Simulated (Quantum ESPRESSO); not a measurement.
**MnNi3: orders under a distortion at fixed volume**

Aim: follow moments and order energies of MnNi3 with a distortion at fixed volume.

Main program and level: Quantum ESPRESSO 7.5; PBE; plane waves with GBRV 1.5 PBE potentials, no spin-orbit coupling.

Most raw output is cut from this account.

### 1. Set-up

The structure is cubic, space group Pm-3m (No. 221). Conventional cell: a = 3.590 Å, b = 3.590 Å, c = 3.590 Å, α = 90.00°, β = 90.00°, γ = 90.00°. Nearest to Mn lie 12 Ni at 2.54 Å. Nearest to Ni lie 4 Mn at 2.54 Å and 8 Ni at 2.54 Å. Farther neighbours are not listed.

As a file:

```cif
data_structure
_symmetry_space_group_name_H-M 'P 1'
_symmetry_Int_Tables_number 1
_cell_length_a 3.5900
_cell_length_b 3.5900
_cell_length_c 3.5900
_cell_angle_alpha 90.000
_cell_angle_beta 90.000
_cell_angle_gamma 90.000
_cell_volume 46.27
loop_
_atom_site_label
_atom_site_type_symbol
_atom_site_fract_x
_atom_site_fract_y
_atom_site_fract_z
_atom_site_occupancy
Mn1 Mn 0.00000 0.00000 0.00000 1
Ni2 Ni 0.00000 0.50000 0.50000 1
Ni3 Ni 0.50000 0.00000 0.50000 1
Ni4 Ni 0.50000 0.50000 0.00000 1
```

The lattice constants were typed from memory of published values and not checked against a source.

### 2. Factor along z 0.9043, ferro ++++

Lengths along Cartesian z scale by the factor and those normal to it by its inverse root. Atoms keep their fractional places. Seeded atoms are those given a starting moment.

The input, pw.in:

```
&CONTROL
  calculation = 'scf'
  prefix = 'pwscf'
  outdir = './tmp'
  pseudo_dir = './pseudo'
  disk_io = 'nowf'
  tprnfor = .true.
  tstress = .true.
/
&SYSTEM
  ibrav = 0
  celldm(1) = 8
  nat = 4
  ntyp = 2
  ecutwfc = 40
  ecutrho = 280
  nbnd = 48
  occupations = 'smearing'
  smearing = 'fd'
  degauss = 0.00367493
  nspin = 2
  starting_magnetization(1) = 0.2333
  starting_magnetization(2) = 0.0556
/
&ELECTRONS
  conv_thr = 8d-09
  electron_maxstep = 150
  mixing_beta = 0.3
/
ATOMIC_SPECIES
Mn     54.9380 mn_pbe_v1.5.uspp.F.UPF
Ni     58.6934 ni_pbe_v1.4.uspp.F.UPF
CELL_PARAMETERS alat
   0.8917581008255    0.0000000000000    0.0000000000000
   0.0000000000000    0.8917581008255    0.0000000000000
   0.0000000000000    0.0000000000000    0.7668596013565
ATOMIC_POSITIONS crystal
Mn      0.0000000000    0.0000000000    0.0000000000
Ni      0.0000000000    0.5000000000    0.5000000000
Ni      0.5000000000    0.0000000000    0.5000000000
Ni      0.5000000000    0.5000000000    0.0000000000
K_POINTS automatic
8 8 8 0 0 0
```

On the command line:

```console
$ OMP_NUM_THREADS=1 mpirun -n 4 pw.x -nk 4 -in pw.in > pw.out
```

The job ended after 1.8 min (4 MPI ranks of Intel Xeon at 2.70GHz, shared host; peak memory 0.5 GiB).

Spin moment in the atom's sphere by atom:

```csv
atom,spin moment in the atom's sphere (μB)
Mn1,3.25
Ni2,0.64
Ni3,0.64
Ni4,0.58
```

This step gave:

```yaml
smearing_term_ts: 0.03300 eV
pressure: -7.009 GPa
magnetization: 5.083 μB
absolute_magnetization: 5.515 μB
final_state: ferromagnetic
```

### 3. Factor along z 0.9043, no spin polarisation

pw.in, as its differences from that of step 2:

```diff
@@ -16,3 +16,3 @@
   ecutrho = 280
-  nbnd = 48
+  nbnd = 44
   occupations = 'smearing'
@@ -20,5 +20,2 @@
   degauss = 0.00367493
-  nspin = 2
-  starting_magnetization(1) = 0.2333
-  starting_magnetization(2) = 0.0556
 /
```

Elapsed: 33 s, on 4 MPI ranks; peak memory 0.39 GiB; 2.2 min of CPU time.

Numbers from this step:

```
smearing term TS : 0.09270 eV
pressure         : -17.10 GPa
final state      : non-magnetic (no spin polarisation)
```

### 4. Factor along z 1.0913, ferro ++++

pw.in, as its differences from that of step 3:

```diff
@@ -16,3 +16,3 @@
   ecutrho = 280
-  nbnd = 44
+  nbnd = 48
   occupations = 'smearing'
@@ -20,2 +20,5 @@
   degauss = 0.00367493
+  nspin = 2
+  starting_magnetization(1) = 0.2333
+  starting_magnetization(2) = 0.0556
 /
@@ -30,5 +33,5 @@
 CELL_PARAMETERS alat
-   0.8917581008255    0.0000000000000    0.0000000000000
-   0.0000000000000    0.8917581008255    0.0000000000000
-   0.0000000000000    0.0000000000000    0.7668596013565
+   0.8117667357915    0.0000000000000    0.0000000000000
+   0.0000000000000    0.8117667357915    0.0000000000000
+   0.0000000000000    0.0000000000000    0.9254383312621
 ATOMIC_POSITIONS crystal
```

Elapsed: 1.8 min, on 4 MPI ranks; peak memory 0.49 GiB; 7.3 min of CPU time.

Numbers from this step:

- smearing term TS: 0.03231 eV
- pressure: -6.739 GPa
- magnetization: 5.033 μB
- absolute magnetization: 5.468 μB
- final state: ferromagnetic
- largest moment: 3.208 μB

### 5. All points

The runs not shown differ from these in the moved quantity alone.

Final states:

```csv
tetragonal,ferro ++++,no spin polarisation
0.9043,ferromagnetic,non-magnetic
0.9287,ferromagnetic,non-magnetic
0.9528,ferromagnetic,non-magnetic
0.9765,ferromagnetic,non-magnetic
1,ferromagnetic,non-magnetic
1.023,ferromagnetic,non-magnetic
1.046,ferromagnetic,non-magnetic
1.069,ferromagnetic,non-magnetic
1.091,ferromagnetic,non-magnetic
```

Table of largest site moment, ferro ++++ by tetragonal:

```csv
tetragonal (factor),"largest site moment, ferro ++++ (μB)"
0.9043,3.25
0.9287,3.24
0.9528,3.25
0.9765,3.25
1.0000,3.26
1.0232,3.25
1.0461,3.23
1.0688,3.22
1.0913,3.21
```

The energy less that of the parallel start, no spin polarisation by tetragonal:

```csv
tetragonal (factor),"energy less that of the parallel start, no spin polarisation (meV a seeded atom)"
0.9043,285
0.9287,287
0.9528,288
0.9765,288
1.0000,288
1.0232,288
1.0461,288
1.0688,286
1.0913,284
```

Energy over the lowest against tetragonal; values in meV an atom:

```csv
tetragonal (factor),ferro ++++,no spin polarisation
0.9043,42.0,327
0.9287,24.6,312
0.9528,11.1,299
0.9765,2.56,291
1.0000,0,288
1.0232,2.96,291
1.0461,12.3,300
1.0688,28.6,315
1.0913,51.8,336
```

### 6. What came out

| Item | Value |
| --- | --- |
| moment, parallel start | 3.21 to 3.26 μB |
| states met from these starts | ferromagnetic |

In words: The moment of the parallel start goes from 3.25 μB at 0.9043 to 3.21 μB at 1.0913, by way of 3.26 μB. The net moment of the cell goes from 5.08 to 5.03 μB. The radius of the spheres follows the nearest distance, so part of the change of the site moments is the spheres'. Only a parallel start was run beside the spinless one, so opposed or spiral orders, which may lie lower, are not probed.

[Logs and program files are shortened in this print: banners, set-up blocks, solver, clock and traceback lines can be left out without a mark of their own.]

[Logs are printed without paths, hosts, clocks, repeated set-up lines and the standing remarks that a program may print on its own settings, such as how far it seeks lower states.]

[Hosts, paths, dates, database ids (printed as entryN), source tags and the programs' standing remarks are cut or masked in the printed files.]

[Where a cell is said to come from a database of computed structures, the database is the Materials Project.]
